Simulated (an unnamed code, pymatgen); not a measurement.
## Powder indexing, worked

The list is the powder pattern of one crystalline phase, taken with Cu Kα (mean) X-rays, λ = 1.54184 Å. Its formula is SbH2. Its calculated density is 5.83 g/cm³.

Calculated pattern (pymatgen): kinematic powder X-ray diffraction, neutral independent atoms without anomalous dispersion, Lorentz-polarisation factor of an unpolarised beam without monochromator, isotropic B of 0.91 Å² (Sb) and 2.37 Å² (H). Listed are lines of intensity 2 or more between 5° and 120°.

```tsv
2θ (°)	d (Å)	I
29.720	3.0060	100.0
34.451	2.6033	47.5
49.518	1.8408	33.8
58.824	1.5698	36.8
61.718	1.5030	10.2
72.637	1.3016	4.6
80.394	1.1945	13.1
82.933	1.1642	11.8
93.002	1.0628	9.0
100.598	1.0020	10.4
113.775	0.9204	3.5
```

Q: What are the crystal system, the lattice parameters and the possible space groups?

Take 1/d² = (2 sin θ/λ)² for each line. The values are whole multiples N of one number, 0.036890 Å⁻², so the metric is cubic with N = h² + k² + l².

| 2θ (°) | 1/d² (Å⁻²) | N | hkl | a = d√N (Å) |
| --- | --- | --- | --- | --- |
| 29.720 | 0.11067 | 3 | 111 | 5.2066 |
| 34.451 | 0.14756 | 4 | 200 | 5.2066 |
| 49.518 | 0.29512 | 8 | 220 | 5.2065 |
| 58.824 | 0.40579 | 11 | 311 | 5.2065 |
| 61.718 | 0.44268 | 12 | 222 | 5.2065 |
| 72.637 | 0.59024 | 16 | 400 | 5.2065 |
| 80.394 | 0.70091 | 19 | 331 | 5.2065 |
| 82.933 | 0.73780 | 20 | 420 | 5.2065 |
| 93.002 | 0.88536 | 24 | 422 | 5.2065 |
| 100.598 | 0.99603 | 27 | 511, 333 | 5.2065 |
| 113.775 | 1.18047 | 32 | 440 | 5.2065 |

Cell: a = 5.2065 Å; volume 141.1 Å³.

All indices obey h, k, l all odd or all even, so the lattice is face-centred (F). The space group sets no further condition on zones or rows. Absences alone leave F23, Fm-3, F432, F-43m and Fm-3m; intensities must choose among them.

Z = ρV/(1.6605 M) = 5.83 × 141.1/(1.6605 × 123.78) = 4.00, so Z = 4.

The pattern was computed from this structure, SbH2, Fm-3m (no. 225):

```csv
site,atom,x,y,z
4a,Sb,0,0,0
8c,H,1/4,1/4,3/4
```

A made-up structure: cell and coordinates come from a PBEsol relaxation of a made-up starting structure.

Run times and hardware (SbH2), all on 4 threads of Arm Neoverse N1, shared host:

| program | run | level | atoms | k-mesh | cutoff | wall time |
| --- | --- | --- | --- | --- | --- | --- |
| pymatgen | X-ray powder pattern | – | – | – | – | 2.4 s |
| unnamed code | cell relaxation | PBEsol | 3 | 9×9×9 | 420 eV | 3.1 s |

[Logs are printed without paths, hosts, clocks, repeated set-up lines and the standing remarks that a program may print on its own settings, such as how far it seeks lower states.]

[A formula made up here can match a known compound.]
